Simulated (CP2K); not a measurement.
# Near-edge X-ray absorption of benzimidazole by TDDFT

Where do the core excitations of benzimidazole lie (N K edge), and which settings decide that?

Program: CP2K 2026.2. Level of theory: linear-response TDDFT with core-valence separation, all-electron GAPW. Results are calculated unless marked as measured.

### 1. Starting point

Bond lengths: C1–C2 1.397 Å, C2–C3 1.400 Å, C3–C4 1.396 Å, C4–N5 1.371 Å, N5–C6 1.366 Å, C6–N7 1.313 Å, C4–C8 1.391 Å, N7–C8 1.374 Å, C1–C9 1.401 Å, C8–C9 1.402 Å, C1–H10 1.087 Å, C2–H11 1.088 Å, C3–H12 1.084 Å, N5–H13 1.009 Å. Angles: C1–C2–C3 121.4°, C1–C2–H11 119.3°, C3–C2–H11 119.3°, C2–C1–C9 120.8°, C2–C1–H10 119.8°, C9–C1–H10 119.4°, C2–C3–C4 116.6°, C2–C3–H12 121.3°, C4–C3–H12 122.1°, C3–C4–N5 132.5°, C3–C4–C8 123.3°, N5–C4–C8 104.2°, C4–N5–C6 108.0°, C4–N5–H13 126.0°.

### 2. Relaxing the start structure

The start structure is a rough guess, built from the bonding pattern.

run.inp reads:

```
&GLOBAL
  PROJECT mol
  RUN_TYPE GEO_OPT
  PRINT_LEVEL LOW
  PREFERRED_DIAG_LIBRARY SCALAPACK
&END GLOBAL
&MOTION
  &GEO_OPT
    OPTIMIZER BFGS
    MAX_ITER 60
    MAX_FORCE 6.0E-4
    MAX_DR 6.0E-3
    RMS_DR 3.0E-3
  &END GEO_OPT
&END MOTION
&FORCE_EVAL
  &DFT
    BASIS_SET_FILE_NAME BASIS_MOLOPT_UZH
    POTENTIAL_FILE_NAME POTENTIAL_UZH
    CHARGE 0
    &MGRID
      CUTOFF 320
      REL_CUTOFF 40
    &END MGRID
    &SCF
      EPS_SCF 1.0E-6
      MAX_SCF 60
    &END SCF
    &XC
      &XC_FUNCTIONAL PBE
      &END XC_FUNCTIONAL
    &END XC
  &END DFT
  &SUBSYS
    &CELL
      ABC 14 14 14
      PERIODIC XYZ
    &END CELL
    &TOPOLOGY
      &CENTER_COORDINATES
      &END CENTER_COORDINATES
    &END TOPOLOGY
    &COORD
      C    -2.046700   -0.501000    0.003100
      C    -1.828800    0.878900    0.038500
      C    -0.534300    1.412300    0.042400
      C     0.519600    0.496700    0.009100
      N     1.882200    0.652100    0.002300
      C     2.448700   -0.590800   -0.035800
      N     1.540300   -1.538800   -0.053900
      C     0.333700   -0.881800   -0.026500
      C    -0.970300   -1.397000   -0.029700
      H    -3.063100   -0.887600    0.001000
      H    -2.683000    1.552800    0.063600
      H    -0.367100    2.483300    0.069900
      H     2.379600    1.530000    0.021900
      H     3.520000   -0.740400   -0.048500
      H    -1.130800   -2.468800   -0.057300
    &END COORD
    &KIND C
      BASIS_SET TZV2P-MOLOPT-PBE-GTH-q4
      POTENTIAL GTH-PBE-q4
    &END KIND
    &KIND N
      BASIS_SET TZV2P-MOLOPT-PBE-GTH-q5
      POTENTIAL GTH-PBE-q5
    &END KIND
    &KIND H
      BASIS_SET TZV2P-MOLOPT-PBE-GTH-q1
      POTENTIAL GTH-PBE-q1
    &END KIND
  &END SUBSYS
&END FORCE_EVAL
```

Command:

```
OMP_NUM_THREADS=2 cp2k.psmp -i run.inp -o run.out
```

Numbers of over 12 decimals in the logs are rounded to 6 here.

Log:

```text
 [... set-up and first SCF ...]
    19 DIIS/Diag.  0.79E-06    1.6     0.00000079       -63.2707078581 -1.10E-12
  *** SCF run converged in    19 steps ***
  Electronic density on regular grids:        -43.9999999999        0.0000000001
  Core density on regular grids:               43.9999999969       -0.0000000031
  Total charge density on r-space grids:       -0.0000000031
  Total charge density g-space grids:          -0.0000000031
  Overlap energy of the core charge distribution:               3.45261e-06
[...]
Total charge density on r-space grids:       -0.0000000030
  Total charge density g-space grids:          -0.0000000030
  Overlap energy of the core charge distribution:               3.0873e-06
  Self energy of the core charge distribution:               -151.454859
  Core Hamiltonian energy:                                     46.805792
  Hartree energy:                                              60.765755
  Exchange-correlation energy:                                -19.389484
  Total energy:                                               -63.272793
 ENERGY| Total FORCE_EVAL ( QS ) energy [hartree]            -63.272793
```

Elapsed: 2.8 min, on 2 threads of Arm Neoverse V2, shared host; peak memory 1.5 GiB.

The optimisation converged. Bond lengths (Å): C1–C2 1.412, C1–C9 1.393, C2–C3 1.395, C3–C4 1.397, C4–N5 1.386, C4–C8 1.420, N5–C6 1.382, C6–N7 1.317, N7–C8 1.394, C8–C9 1.402, C–H 1.087 to 1.090, N–H 1.013.

### 3. N K edge, PBEh(45%), aug-cc-pVDZ

One atom of each bonding pattern is excited: N5 (bonded to 2 C and H) and N7 (bonded to 2 C).

run.inp reads:

```
&GLOBAL
  PROJECT mol
  RUN_TYPE ENERGY
  PRINT_LEVEL LOW
  PREFERRED_DIAG_LIBRARY SCALAPACK
&END GLOBAL
&FORCE_EVAL
  &DFT
    BASIS_SET_FILE_NAME EMSL_BASIS_SETS
    POTENTIAL_FILE_NAME POTENTIAL
    AUTO_BASIS RI_XAS MEDIUM
    CHARGE 0
    &MGRID
      CUTOFF 300
      REL_CUTOFF 50
      NGRIDS 5
    &END MGRID
    &QS
      METHOD GAPW
    &END QS
    &POISSON
      PERIODIC NONE
      PSOLVER WAVELET
    &END POISSON
    &SCF
      SCF_GUESS ATOMIC
      EPS_SCF 1.0E-07
      MAX_SCF 60
    &END SCF
    &XC
      &XC_FUNCTIONAL
        &HYB_GGA_XC_PBEH
          _BETA 0.45
        &END HYB_GGA_XC_PBEH
      &END XC_FUNCTIONAL
      &HF
        FRACTION 0.45
        &MEMORY
          MAX_MEMORY 6000
        &END MEMORY
      &END HF
    &END XC
    &XAS_TDP
      &DONOR_STATES
        DEFINE_EXCITED BY_INDEX
        ATOM_LIST 5 7
        STATE_TYPES 1s 1s
        N_SEARCH 9
        LOCALIZE
      &END DONOR_STATES
      TAMM_DANCOFF T
      N_EXCITED 30
      GRID N 150 200
      &KERNEL
        RI_REGION 3
        &XC_FUNCTIONAL
          &HYB_GGA_XC_PBEH
            _BETA 0.45
          &END HYB_GGA_XC_PBEH
        &END XC_FUNCTIONAL
        &EXACT_EXCHANGE
          FRACTION 0.45
        &END EXACT_EXCHANGE
      &END KERNEL
    &END XAS_TDP
    &LOCALIZE
    &END LOCALIZE
  &END DFT
  &SUBSYS
    &CELL
      ABC 15 15 15
      PERIODIC NONE
    &END CELL
    &TOPOLOGY
      &CENTER_COORDINATES
      &END CENTER_COORDINATES
    &END TOPOLOGY
    &COORD
      C    -2.042523   -0.510135    0.004901
      C    -1.826307    0.884548    0.040313
      C    -0.539658    1.422979    0.045177
      C     0.520513    0.513107    0.011538
      N     1.897452    0.669754    0.006750
      C     2.445419   -0.598517   -0.040205
      N     1.545968   -1.559482   -0.066818
      C     0.322265   -0.892584   -0.031172
      C    -0.980631   -1.411326   -0.030830
      H    -3.065453   -0.885394    0.004130
      H    -2.684134    1.555823    0.064798
      H    -0.378404    2.500425    0.073067
      H     2.408071    1.544972    0.025698
      H     3.522054   -0.746306   -0.049865
      H    -1.144633   -2.487864   -0.057482
    &END COORD
    &KIND C
      BASIS_SET aug-cc-pVDZ
      POTENTIAL ALL
    &END KIND
    &KIND N
      BASIS_SET aug-cc-pVDZ
      POTENTIAL ALL
    &END KIND
    &KIND H
      BASIS_SET aug-cc-pVDZ
      POTENTIAL ALL
    &END KIND
  &END SUBSYS
&END FORCE_EVAL
```

Log:

```text
[banner, memory and clock lines left out]
 [... set-up lines ...]
 [... banner ...]
 TOTAL NUMBERS AND MAXIMUM NUMBERS
  Total number of            - Atomic kinds:                                   3
                             - Atoms:                                         15
                             - Shell sets:                                   102
                             - Shells:                                       111
                             - Primitive Cartesian functions:                195
                             - Cartesian basis functions:                    279
                             - Spherical basis functions:                    261
  Maximum angular momentum of the orbital basis functions:                     2
 SCF PARAMETERS         Density guess:                                    ATOMIC
                        max_scf:                                              60
                        max_scf_history:                                       0
                        max_diis:                                              4
                        eps_scf:                                        1.00E-07
                        eps_scf_history:                                0.00E+00
                        eps_diis:                                       1.00E-01
                        eps_eigval:                                     1.00E-05
                        level_shift [a.u.]:                             0.000000
                        Mixing method:                           DIRECT_P_MIXING
                        No outer SCF
 Extrapolation method: initial_guess
 Number of electrons:                                                         62
 Number of occupied orbitals:                                                 31
 Number of molecular orbitals:                                                31
 Number of orbital functions:                                                261
 Number of independent orbital functions:                                    261
 SCF WAVEFUNCTION OPTIMIZATION
  Step     Update method      Time    Convergence         Total energy    Change
     1 P_Mix/Diag. 0.40E+00   33.8     6.75768598      -382.7175256774 -3.83E+02
     2 P_Mix/Diag. 0.40E+00    5.8     3.86008599      -381.0860254474  1.63E+00
     3 P_Mix/Diag. 0.40E+00    5.8     2.27601155      -380.3234557439  7.63E-01
     4 P_Mix/Diag. 0.40E+00    5.7     1.34335157      -379.9480259509  3.75E-01
     5 P_Mix/Diag. 0.40E+00    5.6     0.79360577      -379.7532657176  1.95E-01
     6 P_Mix/Diag. 0.40E+00    5.7     0.46712331      -379.6477154355  1.06E-01
     7 P_Mix/Diag. 0.40E+00    5.6     0.27901640      -379.5885877517  5.91E-02
     8 P_Mix/Diag. 0.40E+00    5.6     0.17513895      -379.5546802544  3.39E-02
     9 P_Mix/Diag. 0.40E+00    5.7     0.11039647      -379.5349250088  1.98E-02
    10 P_Mix/Diag. 0.40E+00    5.6     0.06983436      -379.5232946961  1.16E-02
    11 DIIS/Diag.  0.56E-03    5.8     0.04909715      -379.5164014774  6.89E-03
    12 DIIS/Diag.  0.26E-04    5.6     0.00012013      -379.5061963608  1.02E-02
    13 DIIS/Diag.  0.99E-05    5.6     0.00008900      -379.5061963662 -5.46E-09
    14 DIIS/Diag.  0.72E-05    5.7     0.00005262      -379.5061963669 -6.50E-10
    15 DIIS/Diag.  0.22E-05    5.6     0.00001410      -379.5061963671 -1.95E-10
    16 DIIS/Diag.  0.11E-05    5.6     0.00000176      -379.5061963671 -1.87E-11
    17 DIIS/Diag.  0.96E-06    5.6     0.00000083      -379.5061963671 -1.31E-12
    18 DIIS/Diag.  0.18E-06    5.7     0.00000033      -379.5061963671 -1.02E-12
    19 DIIS/Diag.  0.52E-07    5.7     0.00000012      -379.5061963671  4.55E-13
    20 DIIS/Diag.  0.24E-07    5.7     0.00000006      -379.5061963671  1.71E-13
  *** SCF run converged in    20 steps ***
  Electronic density on regular grids:        -45.2164342034       16.7835657966
  Core density on regular grids:               62.0000000000       -0.0000000000
  Hard and soft densities (Lebedev):         -361.9153776937     -345.1318114468
  Total Rho_soft + Rho1_hard - Rho1_soft      -62.0000004503
  Total charge density (r-space):              -0.0000004503
  Total Rho_soft + Rho0_soft (g-space):        -0.0000005356
  Overlap energy of the core charge distribution:               1.20686e-05
  Self energy of the core charge distribution:               -307.851224
  Core Hamiltonian energy:                                    -63.300704
  Hartree energy:                                             119.690607
  Exchange-correlation energy:                                -11.922596
  Hartree-Fock Exchange energy:                               -23.230378
  GAPW| Exc from hard and soft atomic rho1:                   -18.476427
  GAPW| local Eh = 1 center integrals:                        -74.415486
  Total energy:                                              -379.506196
  !===========================================================================!
  !                              XAS TDP                                      !
  !    Starting TDDFPT driven X-rays absorption spectroscopy calculations     !
  !===========================================================================!
  # Create and initialize the XAS_TDP environment
 LOCALIZE| The spread relative to a set of orbitals is computed
 LOCALIZE| Orbitals to be localized: Those with index between          1 and        9
 LOCALIZE| Spread defined by the Berry phase operator
 LOCALIZE| Optimal unitary transformation generated by Jacobi algorithm
  XAS_TDP| Reference calculation: Restricted Closed-Shell Kohn-Sham
  XAS_TDP| Tamm-Dancoff Approximation (TDA): On
  XAS_TDP| Transition Dipole Representation: VELOCITY
  XAS_TDP| EPS_PGF_XAS: 1.0E-05 (= EPS_PGF_ORB)
  XAS_TDP| EPS_FILTER: 1.0E-10
  XAS_TDP| Radial Grid(s) Info: Kind,  na,  nr
                                   N, 150, 200
  XAS_TDP| RI Region's Radius:  3.00 Ang
  XAS_TDP| XC Kernel Functional(s) used for the kernel:
 [... set-up lines ...]
  XAS_TDP| Exact Exchange Kernel: Yes
  EXACT_EXCHANGE| Scale: 0.450
  EXACT_EXCHANGE| Potential : Coulomb
  EXACT_EXCHANGE| EPS_SCREENING: 1.0E-08
  XAS_TDP| Overlap matrix occupation:  1.00
  # Localizing core orbitals for better identification
    Spread Functional     sum_in -w_i ln(|z_in|^2)    sum_in w_i(1-|z_in|^2)
                          sum_in w_i(1-|z_in|^2)/n
    Initial Spread (Berry) :                 1.2123064933        1.2104634644
                                             0.1344959405
    Localization by iterative Jacobi rotation
    Localization  for spin   1 converged in      3 iterations
    Spread Functional     sum_in -w_i ln(|z_in|^2)    sum_in w_i(1-|z_in|^2)
                          sum_in w_i(1-|z_in|^2)/n
    Total Spread (Berry) :                   0.8309877609        0.8303501004
                                             0.0922611223
  # Diagonalize localized MOs wrt the KS matrix in the subspace of each excited
    atom for better donor state identification.
  # Assign the relevant subset of the    9  lowest energy MOs to excited atoms
                    Associated    Associated        Distance to   MO spread (Ang^2)
  Spin  MO index    atom index     atom kind    MO center (Ang)   -w_i ln(|z_ij|^2)
     1         1             5             N          1.370E-05           1.986E-02
     1         2             7             N          1.908E-04           1.985E-02
  # Integrating the xc kernel on the atomic grids ...
      Excited atom, natoms in RI_REGION:
                 5                    9
                 7                    8
  # Computing the RI 3-center Coulomb integrals ...
  # Computing the RI 3-center Exchange integrals for batch    1(/   1) of 2 atoms of kind: N
  # Start of calculations for donor state of type 1s for atom   5 of kind N
    The following localized MO(s) have been associated with the donor state(s)
    based on the overlap with the components of a minimal STO basis:
                                             Spin   MO index     overlap(sum)
                                                1          1          0.99027
    The next best overlap for spin 1 is 0.00000 for MO with index    1
    Mulliken population analysis retricted to the associated MO(s) yields:
                                                  Spin  MO index     charge
                                                     1         1      0.990
    Calculations done:
    First singlet XAS excitation energy (eV):                398.355337
  # Start of calculations for donor state of type 1s for atom   7 of kind N
    The following localized MO(s) have been associated with the donor state(s)
    based on the overlap with the components of a minimal STO basis:
                                             Spin   MO index     overlap(sum)
                                                1          2          0.99133
    The next best overlap for spin 1 is 0.00000 for MO with index    1
    Mulliken population analysis retricted to the associated MO(s) yields:
                                                  Spin  MO index     charge
                                                     1         2      0.991
    Calculations done:
    First singlet XAS excitation energy (eV):                395.556130
  !===========================================================================!
  !     End of TDDFPT driven X-rays absorption spectroscopy calculations      !
  !===========================================================================!
 ENERGY| Total FORCE_EVAL ( QS ) energy [hartree]           -379.506196
```

The job ended after 2.6 min (2 threads; peak memory 4 GiB; 4.6 min of CPU time).

261 basis functions. The leading line of an atom is its first one with 35 % of the strongest within 2.5 eV of its lowest line over the strength cut. The first lines with a strength over 0.0015, states within 0.01 eV together:

```csv
atom,energy (eV),states,"strength, one atom"
N5 (bonded to 2 C and H),398.36,1,0.0276
,399.21,1,0.0156
,400.13,1,0.0031
,401.32,1,0.0027
,401.73,1,0.0021
,401.85,1,0.0023
,402.20,1,0.0016
N7 (bonded to 2 C),395.56,1,0.0453
,398.29,1,0.0062
,399.34,1,0.0020
,400.33,1,0.0020
,401.45,2,0.0131
,401.69,1,0.0024
,402.13,1,0.0037
```

On this uncorrected scale the thresholds (GW2X ionisation energy less its shift, from the run below) lie at N5 402.2 and N7 400.3 eV; lines above them are discretised continuum.

Broadened with Gaussians of full width 0.5 eV, alike atoms added (oscillator strength per eV; rows of zeros left out):

```
E (eV)    sum     N5     N7
395.00  0.003  0.000  0.003
395.25  0.030  0.000  0.030
395.50  0.082  0.000  0.082
395.75  0.056  0.000  0.056
396.00  0.010  0.000  0.010
397.75  0.001  0.001  0.000
398.00  0.017  0.013  0.005
398.25  0.057  0.046  0.011
398.50  0.048  0.041  0.007
398.75  0.013  0.012  0.001
399.00  0.020  0.019  0.001
399.25  0.033  0.029  0.004
399.50  0.016  0.012  0.004
399.75  0.004  0.002  0.002
400.00  0.007  0.005  0.002
400.25  0.009  0.005  0.004
400.50  0.005  0.001  0.003
400.75  0.003  0.001  0.002
401.00  0.007  0.003  0.004
401.25  0.024  0.007  0.017
401.50  0.036  0.008  0.028
401.75  0.027  0.011  0.016
402.00  0.023  0.011  0.012
402.25  0.024  0.010  0.014
402.50  0.031  0.016  0.015
402.75  0.068  0.036  0.032
403.00  0.076  0.043  0.033
403.25  0.039  0.021  0.018
```

(Continued in part 2 of 2.)

[Banner, clock and machine lines of the logs are left out without a mark of their own.]

[Logs are printed without paths, hosts, clocks, repeated set-up lines and the standing remarks that a program may print on its own settings, such as how far it seeks lower states.]

[Hosts, paths, dates, database ids (printed as entryN), source tags and the programs' standing remarks are cut or masked in the printed files.]
